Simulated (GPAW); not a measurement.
## As K-edge XANES of zinc-blende (GaAs)₁₋ₓ(InAs)ₓ at x = 0.75

What does the As K edge look like in zinc-blende (GaAs)₁₋ₓ(InAs)ₓ at x = 0.75?

Calculated with GPAW 26.7.0; X-ray absorption from dipole matrix elements to empty bands, plane-wave PAW PBE.

Report form: the programs' logs are mostly left out.

## 1. The starting structure

The cell holds 16 atoms: 6 In, 8 As and 2 Ga. Its edges and angles: a = 8.424 Å, b = 8.424 Å, c = 8.424 Å, α = 60.0°, β = 60.0°, γ = 60.0°. 16-atom zinc-blende cell, 6 of 8 Ga sites taken by In at random, lattice constants typed for the ends and interpolated (Vegard).

## 2. Relaxation

Bond lengths around the absorber set the edge shape, so the atoms are relaxed before any spectrum.

relax.py reads:

```python
import numpy as np
from ase import Atoms
from ase.parallel import parprint, paropen
from gpaw import GPAW, PW, FermiDirac, Mixer, MixerDif, setup_paths
from ase.optimize import BFGS

atoms = Atoms('InAsInAsGaAsInAsInAsInAsGaAsInAs',
    cell=[[0, 5.95675, 5.95675],
     [5.95675, 0, 5.95675],
     [5.95675, 5.95675, 0]],
    scaled_positions=[[0.002321, 0.997947, 0.001946],
     [0.124107, 0.127381, 0.12505],
     [0.001313, 0.002186, 0.500179],
     [0.125733, 0.125009, 0.623118],
     [0.000875, 0.499439, 0.004266],
     [0.123122, 0.627881, 0.125458],
     [0.996076, 0.497463, 0.497843],
     [0.12856, 0.622247, 0.624621],
     [0.50284, 0.999007, 0.999205],
     [0.626248, 0.127866, 0.123501],
     [0.498417, 0.00134, 0.501108],
     [0.62393, 0.128011, 0.622315],
     [0.500156, 0.49729, 0.999354],
     [0.626331, 0.626668, 0.128023],
     [0.50225, 0.500106, 0.503604],
     [0.622631, 0.628755, 0.624253]],
    pbc=True)
atoms.calc = GPAW(legacy_gpaw=True, mode=PW(400, force_complex_dtype=True), xc='PBE', setups={},
    kpts={'size': (3, 3, 3), 'gamma': True}, occupations=FermiDirac(0.08),
    charge=0, mixer=Mixer(0.1, 5, 50), maxiter=150,
    convergence={'density': 0.0001, 'eigenstates': 1e-6}, txt='relax.txt')
steps = []
opt = BFGS(atoms, logfile='-')
opt.attach(lambda: steps.append([atoms.get_potential_energy(), float(np.linalg.norm(atoms.get_forces(), axis=1).max())]))
done = opt.run(fmax=0.05, steps=30)
out = dict(done=bool(done), steps=steps, frac=atoms.get_scaled_positions().tolist())
import json
with paropen('out.json', 'w') as f:
    json.dump(out, f)
```

The run is started by

```sh
$ OMP_NUM_THREADS=1 mpirun -n 4 gpaw python relax.py
```

Elapsed: 4.7 min, on 4 MPI ranks of Arm Neoverse V1, shared host; peak memory 0.38 GiB.

In 5 steps the energy fell by 435 meV (energies extrapolated to zero smearing) and the largest force to 0.041 eV/Å. Atom 14 (As; the text counts from 1, the script from 0) is among those that moved most, by 0.13 Å.

## 3. Ground state of the crystal

A plain self-consistent run shows whether there is a gap, which decides the set-up of the core-hole run.

scf.py reads:

```python
import numpy as np
from ase import Atoms
from ase.parallel import parprint, paropen
from gpaw import GPAW, PW, FermiDirac, Mixer, MixerDif, setup_paths
from gpaw.test import gen
setup_paths.insert(0, '.')
gen('As', name='nch1s', xcname='PBE', corehole=(1, 0, 0), write_xml=True)
from gpaw.mpi import world
world.barrier()

atoms = Atoms('InAsInAsGaAsInAsInAsInAsGaAsInAs',
    cell=[[0, 5.95675, 5.95675],
     [5.95675, 0, 5.95675],
     [5.95675, 5.95675, 0]],
    scaled_positions=[[0.0010934, 0.9998043, 0.0020303],
     [0.1215385, 0.1403241, 0.1205746],
     [0.0017947, 0.9975526, 0.4996502],
     [0.1245739, 0.1247396, 0.6253118],
     [0.0003858, 0.5010681, 0.0000296],
     [0.1348036, 0.6164861, 0.1158989],
     [0.9984423, 0.5009796, 0.4990357],
     [0.1198718, 0.6187354, 0.6398098],
     [0.5013155, 0.9990799, 0.0006085],
     [0.6213372, 0.1402151, 0.1192368],
     [0.500175, 0.0021073, 0.4981163],
     [0.6259425, 0.1258092, 0.6242747],
     [0.5004234, 0.5005965, 0.0012133],
     [0.6347115, 0.6158734, 0.1170337],
     [0.4996767, 0.5022991, 0.5005162],
     [0.618857, 0.6228367, 0.6405368]],
    pbc=True)
atoms.calc = calc = GPAW(legacy_gpaw=True, mode=PW(400, force_complex_dtype=True), xc='PBE', setups={1: 'nch1s'},
    kpts={'size': (3, 3, 3), 'gamma': True}, occupations=FermiDirac(0.05),
    charge=0, mixer=Mixer(0.1, 5, 50), maxiter=150,
    convergence={'density': 0.0001, 'eigenstates': 1e-6}, txt='scf.txt')
energy = atoms.get_potential_energy() + calc.get_reference_energy()
ef = calc.get_fermi_level()
out = dict(energy=energy, fermi=ef, forces=atoms.get_forces().tolist())
parprint(f'all-electron energy {energy:.4f} eV, Fermi level {ef:.4f} eV')
ev = np.array([[calc.get_eigenvalues(k, s) for k in range(len(calc.get_ibz_k_points()))] for s in range(calc.get_number_of_spins())])
out['homo'], out['lumo'], out['counts'] = ev[ev < ef].max(), ev[ev > ef].min(), sorted(set((ev < ef).sum((0, 2)).tolist()))
out['filled'] = (ev[:, 0] < ef).sum(1).tolist()
import json
with paropen('out.json', 'w') as f:
    json.dump(out, f)
```

The run is started by

```sh
$ OMP_NUM_THREADS=1 mpirun -n 4 gpaw python scf.py
```

Run time: 79 s. Hardware: 4 MPI ranks; peak memory 0.37 GiB; 5.2 min of CPU time.

The mesh shows no gap, so the system is treated as a metal and the core electron is put at the Fermi level (neutral cell).

## 4. Reference energy of the cell

The photon energy needs a difference of total energies, so the cell and mesh of the coming hole run are first run without a hole.

Edit scf.py of step 3 so:

```diff
@@ -32,3 +32,3 @@
 atoms.calc = calc = GPAW(legacy_gpaw=True, mode=PW(400, force_complex_dtype=True), xc='PBE', setups={1: 'nch1s'},
-    kpts={'size': (3, 3, 3), 'gamma': True}, occupations=FermiDirac(0.05),
+    kpts={'size': (3, 3, 3), 'gamma': True}, occupations=FermiDirac(0.1),
     charge=0, mixer=Mixer(0.1, 5, 50), maxiter=150,
```

The job ended after 78 s (4 MPI ranks; peak memory 0.37 GiB; 5.2 min of CPU time).

Reference energy: -1557708.357 eV with the cores included.

## 5. Spectrum with XCH, As atom 2

The holes are 8.4 Å apart. In GPAW the data set carries the hole's charge, so charge=0 means a charged cell and charge=-1 a neutral one. The excited electron is kept in the cell, where it fills the lowest empty states and screens the hole. After the field has converged, empty bands are computed with the density fixed and the dipole matrix elements are summed.

The absorber has 1 Ga at 2.48 Å and 3 In at 2.61 Å (distorted tetrahedral).

xas.py reads:

```python
import numpy as np
from ase import Atoms
from ase.parallel import parprint, paropen
from gpaw import GPAW, PW, FermiDirac, Mixer, MixerDif, setup_paths
from gpaw.test import gen
setup_paths.insert(0, '.')
gen('As', name='fch1s', xcname='PBE', corehole=(1, 0, 1), write_xml=True)
from gpaw.mpi import world
world.barrier()

atoms = Atoms('InAsInAsGaAsInAsInAsInAsGaAsInAs',
    cell=[[0, 5.95675, 5.95675],
     [5.95675, 0, 5.95675],
     [5.95675, 5.95675, 0]],
    scaled_positions=[[0.0010934, 0.9998043, 0.0020303],
     [0.1215385, 0.1403241, 0.1205746],
     [0.0017947, 0.9975526, 0.4996502],
     [0.1245739, 0.1247396, 0.6253118],
     [0.0003858, 0.5010681, 0.0000296],
     [0.1348036, 0.6164861, 0.1158989],
     [0.9984423, 0.5009796, 0.4990357],
     [0.1198718, 0.6187354, 0.6398098],
     [0.5013155, 0.9990799, 0.0006085],
     [0.6213372, 0.1402151, 0.1192368],
     [0.500175, 0.0021073, 0.4981163],
     [0.6259425, 0.1258092, 0.6242747],
     [0.5004234, 0.5005965, 0.0012133],
     [0.6347115, 0.6158734, 0.1170337],
     [0.4996767, 0.5022991, 0.5005162],
     [0.618857, 0.6228367, 0.6405368]],
    pbc=True)
atoms.calc = calc = GPAW(legacy_gpaw=True, mode=PW(400, force_complex_dtype=True), xc='PBE', setups={1: 'fch1s'},
    kpts={'size': (3, 3, 3), 'gamma': True}, occupations=FermiDirac(0.1),
    charge=-1, mixer=Mixer(0.1, 5, 50), maxiter=150,
    convergence={'density': 0.0001, 'eigenstates': 1e-6}, txt='scf.txt')
energy = atoms.get_potential_energy() + calc.get_reference_energy()
ef = calc.get_fermi_level()
out = dict(energy=energy, fermi=ef, forces=atoms.get_forces().tolist())
parprint(f'all-electron energy {energy:.4f} eV, Fermi level {ef:.4f} eV')
ev = np.array([[calc.get_eigenvalues(k, s) for k in range(len(calc.get_ibz_k_points()))] for s in range(calc.get_number_of_spins())])
out['homo'], out['lumo'], out['counts'] = ev[ev < ef].max(), ev[ev > ef].min(), sorted(set((ev < ef).sum((0, 2)).tolist()))
out['filled'] = (ev[:, 0] < ef).sum(1).tolist()

from ase.units import Ha
from gpaw.xas import dipole_matrix_elements
nb = int(calc.get_number_of_electrons() / 2) + 216
top, nb = nb, nb + 8 + nb // 12
nscf = calc.fixed_density(kpts={'size': (4, 4, 4), 'gamma': True}, nbands=nb,
    convergence={'bands': top, 'eigenstates': 5e-3}, maxiter=60, txt='nscf.txt')
cell = atoms.cell.array
ops = [cell.T @ U.T @ np.linalg.inv(cell.T) for U in nscf.wfs.kd.symmetry.op_scc]
E = np.arange(-6, 30, 0.1)
fwhm = np.interp(E, [4, 25], [2.14, 3.5])
Y, X, zero, highest = 0, 0, 1e9, 1e9
for spin in range(nscf.get_number_of_spins()):
    wfs = nscf.wfs
    mine = wfs.bd.get_slice()  # this rank's bands
    A = dipole_matrix_elements(wfs.setups[1])
    eps = np.zeros((wfs.kd.nibzkpts, nb))
    d = np.zeros((3, A.shape[1], wfs.kd.nibzkpts, nb), complex)
    for kpt in wfs.kpt_u:
        if kpt.s == spin and 1 in kpt.P_ani:
            eps[kpt.k, mine] = kpt.eps_n * Ha
            d[:, :, kpt.k, mine] = (kpt.weight * wfs.nspins / 2) ** 0.5 * np.inner(A, kpt.P_ani[1])
    world.sum(eps)
    world.sum(d)
    T = np.einsum('amkn,bmkn->abkn', d, d.conj()).real
    T = sum(np.einsum('ai,ijkn,bj->abkn', R, T, R) for R in ops) / len(ops)
    empty = eps > ef
    zero, highest = min(zero, eps[empty].min()), min(highest, eps[:, top - 1].min())
    lines = [(eps, T, empty)] if spin == 0 else lines + [(eps, T, empty)]
for eps, T, empty in lines:
    f = np.einsum('aakn->akn', T).reshape(3, -1)
    x = eps.ravel() - zero
    w = np.interp(x, E, fwhm) / 2.35482
    g = np.exp(-0.5 * ((E[:, None] - x) / w) ** 2) / (w * (2 * np.pi) ** 0.5)
    Y = Y + (f * empty.ravel()) @ g.T
    X = X + (f * ~empty.ravel()) @ g.T
out.update(E=E.round(2).tolist(), xas=Y.tolist(), xes=X.tolist(), zero=zero, valid=highest - zero, nk=len(eps), nb=nb)
for i in range(0, len(E), 10):
    parprint(f'{E[i]:7.2f}', *(f'{v:10.3e}' for v in Y[:, i]))
import json
with paropen('out.json', 'w') as f:
    json.dump(out, f)
```

The run is started by

```sh
$ OMP_NUM_THREADS=1 mpirun -n 4 gpaw python xas.py
```

The job ended after 10 min (4 MPI ranks; peak memory 0.96 GiB).

The As K spectrum, As atom 2, excited-electron core hole (neutral cell) (energy from the lowest empty level; intensity scaled to a mean of 1 over the first 20 eV):

| E (eV) | isotropic | ε ∥ x | ε ∥ y |
| --- | --- | --- | --- |
| -2.00 | 0.02 | 0.01 | 0.02 |
| -1.25 | 0.12 | 0.10 | 0.12 |
| -0.50 | 0.41 | 0.38 | 0.43 |
| 0.25 | 0.88 | 0.84 | 0.89 |
| 1.00 | 1.23 | 1.21 | 1.24 |
| 1.75 | 1.34 | 1.34 | 1.35 |
| 2.50 | 1.42 | 1.42 | 1.42 |
| 3.25 | 1.49 | 1.49 | 1.49 |
| 4.00 | 1.42 | 1.42 | 1.42 |
| 4.75 | 1.34 | 1.34 | 1.34 |
| 5.50 | 1.34 | 1.34 | 1.34 |
| 6.25 | 1.29 | 1.29 | 1.29 |
| 7.00 | 1.18 | 1.18 | 1.18 |
| 7.75 | 1.02 | 1.01 | 1.02 |
| 8.50 | 0.82 | 0.82 | 0.83 |
| 9.25 | 0.70 | 0.69 | 0.69 |
| 10.00 | 0.69 | 0.69 | 0.69 |
| 10.75 | 0.76 | 0.75 | 0.76 |
| 11.50 | 0.83 | 0.82 | 0.83 |
| 12.25 | 0.86 | 0.85 | 0.86 |
| 13.00 | 0.85 | 0.85 | 0.86 |
| 13.75 | 0.84 | 0.84 | 0.84 |
| 14.50 | 0.83 | 0.83 | 0.83 |
| 15.25 | 0.83 | 0.84 | 0.82 |
| 16.00 | 0.81 | 0.82 | 0.81 |
| 16.75 | 0.78 | 0.78 | 0.77 |
| 17.50 | 0.76 | 0.77 | 0.76 |
| 18.25 | 0.80 | 0.81 | 0.80 |
| 19.00 | 0.88 | 0.88 | 0.88 |
| 19.75 | 0.93 | 0.93 | 0.93 |
| 20.50 | 0.96 | 0.96 | 0.96 |
| 21.25 | 0.98 | 0.97 | 0.98 |
| 22.00 | 0.99 | 0.98 | 0.99 |
| 22.75 | 0.98 | 0.97 | 0.99 |
| 23.50 | 0.94 | 0.92 | 0.94 |
| 24.25 | 0.86 | 0.85 | 0.87 |
| 25.00 | 0.79 | 0.78 | 0.79 |
| 25.75 | 0.75 | 0.75 | 0.75 |
| 26.50 | 0.76 | 0.76 | 0.76 |
| 27.25 | 0.81 | 0.82 | 0.81 |
| 28.00 | 0.88 | 0.89 | 0.87 |

Main maxima below 27 eV (height): 3.2 eV (1.49), 12.4 eV (0.86) and 22.2 eV (0.99). A K edge sees empty p states on the absorber.

The energy difference (zero at 11902 eV) isn't read as a photon energy: for so heavy an absorber the terms left out (the hole's spin, the functional's error) amount to tens of eV or more.

## 6. Cell without a hole, the energy reference

The absorbing element, whose data set is made anew, changes for the next run, so it gets a reference energy of its own.

Edit scf.py of step 4 so:

```diff
@@ -6,3 +6,3 @@
 setup_paths.insert(0, '.')
-gen('As', name='nch1s', xcname='PBE', corehole=(1, 0, 0), write_xml=True)
+gen('Ga', name='nch1s', xcname='PBE', corehole=(1, 0, 0), write_xml=True)
 from gpaw.mpi import world
@@ -31,3 +31,3 @@
     pbc=True)
-atoms.calc = calc = GPAW(legacy_gpaw=True, mode=PW(400, force_complex_dtype=True), xc='PBE', setups={1: 'nch1s'},
+atoms.calc = calc = GPAW(legacy_gpaw=True, mode=PW(400, force_complex_dtype=True), xc='PBE', setups={4: 'nch1s'},
     kpts={'size': (3, 3, 3), 'gamma': True}, occupations=FermiDirac(0.1),
```

The run is started by

```sh
$ OMP_NUM_THREADS=1 mpirun -n 4 gpaw python scf.py
```

It took 78 s on 4 MPI ranks; peak memory 0.37 GiB; 5.2 min of CPU time.

Reference energy: -1557708.357 eV with the cores included.

## 7. Spectrum with XCH, Ga atom 5

The holes are 8.4 Å apart. The excited electron is kept in the cell, where it fills the lowest empty states and screens the hole. After the field has converged, empty bands are computed with the density fixed and the dipole matrix elements are summed.

The absorber has 2 As at 2.48 Å and 2 As at 2.52 Å (tetrahedral).

Edit xas.py of step 5 so:

```diff
@@ -6,3 +6,3 @@
 setup_paths.insert(0, '.')
-gen('As', name='fch1s', xcname='PBE', corehole=(1, 0, 1), write_xml=True)
+gen('Ga', name='fch1s', xcname='PBE', corehole=(1, 0, 1), write_xml=True)
 from gpaw.mpi import world
@@ -31,3 +31,3 @@
     pbc=True)
-atoms.calc = calc = GPAW(legacy_gpaw=True, mode=PW(400, force_complex_dtype=True), xc='PBE', setups={1: 'fch1s'},
+atoms.calc = calc = GPAW(legacy_gpaw=True, mode=PW(400, force_complex_dtype=True), xc='PBE', setups={4: 'fch1s'},
     kpts={'size': (3, 3, 3), 'gamma': True}, occupations=FermiDirac(0.1),
@@ -52,3 +52,3 @@
 E = np.arange(-6, 30, 0.1)
-fwhm = np.interp(E, [4, 25], [2.14, 3.5])
+fwhm = np.interp(E, [4, 25], [1.82, 3.5])
 Y, X, zero, highest = 0, 0, 1e9, 1e9
@@ -57,3 +57,3 @@
     mine = wfs.bd.get_slice()  # this rank's bands
-    A = dipole_matrix_elements(wfs.setups[1])
+    A = dipole_matrix_elements(wfs.setups[4])
     eps = np.zeros((wfs.kd.nibzkpts, nb))
@@ -61,5 +61,5 @@
     for kpt in wfs.kpt_u:
-        if kpt.s == spin and 1 in kpt.P_ani:
+        if kpt.s == spin and 4 in kpt.P_ani:
             eps[kpt.k, mine] = kpt.eps_n * Ha
-            d[:, :, kpt.k, mine] = (kpt.weight * wfs.nspins / 2) ** 0.5 * np.inner(A, kpt.P_ani[1])
+            d[:, :, kpt.k, mine] = (kpt.weight * wfs.nspins / 2) ** 0.5 * np.inner(A, kpt.P_ani[4])
     world.sum(eps)
```

The run is started by

```sh
$ OMP_NUM_THREADS=1 mpirun -n 4 gpaw python xas.py
```

It took 11 min on 4 MPI ranks; peak memory 0.96 GiB.

The Ga K spectrum, Ga atom 5, excited-electron core hole (neutral cell) (energy from the lowest empty level; intensity scaled to a mean of 1 over the first 20 eV):

| E (eV) | isotropic | ε ∥ x | ε ∥ y |
| --- | --- | --- | --- |
| -2.0 | 0.01 | 0.01 | 0.00 |
| -1.4 | 0.04 | 0.04 | 0.03 |
| -0.8 | 0.15 | 0.17 | 0.14 |
| -0.2 | 0.42 | 0.47 | 0.40 |
| 0.4 | 0.81 | 0.87 | 0.77 |
| 1.0 | 1.14 | 1.19 | 1.12 |
| 1.6 | 1.34 | 1.36 | 1.32 |
| 2.2 | 1.55 | 1.55 | 1.54 |
| 2.8 | 1.82 | 1.80 | 1.83 |
| 3.4 | 1.86 | 1.81 | 1.89 |
| 4.0 | 1.57 | 1.52 | 1.60 |
| 4.6 | 1.25 | 1.21 | 1.27 |
| 5.2 | 1.09 | 1.06 | 1.11 |
| 5.8 | 1.02 | 0.99 | 1.03 |
| 6.4 | 0.97 | 0.94 | 0.98 |
| 7.0 | 0.94 | 0.92 | 0.95 |
| 7.6 | 0.95 | 0.93 | 0.96 |
| 8.2 | 1.01 | 0.99 | 1.01 |
| 8.8 | 1.11 | 1.10 | 1.11 |
| 9.4 | 1.20 | 1.20 | 1.20 |
| 10.0 | 1.23 | 1.24 | 1.22 |
| 10.6 | 1.15 | 1.17 | 1.14 |
| 11.2 | 1.01 | 1.02 | 1.00 |
| 11.8 | 0.85 | 0.86 | 0.84 |
| 12.4 | 0.72 | 0.72 | 0.71 |
| 13.0 | 0.64 | 0.64 | 0.64 |
| 13.6 | 0.61 | 0.61 | 0.61 |
| 14.2 | 0.64 | 0.63 | 0.64 |
| 14.8 | 0.69 | 0.67 | 0.70 |
| 15.4 | 0.73 | 0.71 | 0.73 |
| 16.0 | 0.73 | 0.72 | 0.73 |
| 16.6 | 0.70 | 0.70 | 0.71 |
| 17.2 | 0.69 | 0.68 | 0.69 |
| 17.8 | 0.70 | 0.69 | 0.70 |
| 18.4 | 0.74 | 0.73 | 0.74 |
| 19.0 | 0.78 | 0.78 | 0.78 |
| 19.6 | 0.81 | 0.82 | 0.80 |
| 20.2 | 0.82 | 0.85 | 0.81 |
| 20.8 | 0.84 | 0.87 | 0.82 |
| 21.4 | 0.86 | 0.89 | 0.84 |
| 22.0 | 0.87 | 0.90 | 0.86 |
| 22.6 | 0.88 | 0.90 | 0.87 |
| 23.2 | 0.88 | 0.89 | 0.87 |
| 23.8 | 0.87 | 0.87 | 0.86 |
| 24.4 | 0.85 | 0.86 | 0.84 |
| 25.0 | 0.83 | 0.84 | 0.83 |
| 25.6 | 0.82 | 0.82 | 0.82 |
| 26.2 | 0.81 | 0.80 | 0.81 |
| 26.8 | 0.79 | 0.78 | 0.80 |
| 27.4 | 0.78 | 0.77 | 0.78 |
| 28.0 | 0.77 | 0.76 | 0.77 |

Main maxima below 27 eV (height): 3.2 eV (1.89), 9.8 eV (1.23), 15.8 eV (0.73) and 22.8 eV (0.88). 

The energy difference (zero at 10401 eV) isn't read as a photon energy: for so heavy an absorber the terms left out (the hole's spin, the functional's error) amount to tens of eV or more.

## 8. Summary of results

```yaml
absorber_and_edge: As K, atom 2 of the ground-state input (counted from 1)
surroundings: 1 Ga at 2.48 Å and 3 In at 2.61 Å (distorted tetrahedral)
highest_intensity_below_24_ev: 3.2 eV above the zero, height 1.49
```

In words: The As K edge of atom 2, with 1 Ga at 2.48 Å and 3 In at 2.61 Å (distorted tetrahedral), has its highest intensity of the first 24 eV at 3.2 eV above the zero, 1.5 times the mean level of the first 20 eV (Gaussian full width 2.14 eV up to 4 eV, rising linearly to 3.5 eV at 25 eV). The script folds with a Gaussian, whereas the core hole's own line is a Lorentzian, so the onset is too steep and the first peak too high. The cell shows no gap over 0.35 eV; the host's own band filling, the defect's levels or the functional may be the cause.

[Logs are printed without paths, hosts, clocks, repeated set-up lines and the standing remarks that a program may print on its own settings, such as how far it seeks lower states.]

[Hosts, paths, dates, database ids (printed as entryN), source tags and the programs' standing remarks are cut or masked in the printed files.]

[Lists of maxima count a maximum above −3 eV only where it reaches 4 % of the highest in the window and stands out from its surroundings by 2 % of it (1.5 % where it reaches 55 %); shoulders and weaker maxima are passed over, and of the rest the first, up to two pre-edge ones and the few strongest are named.]
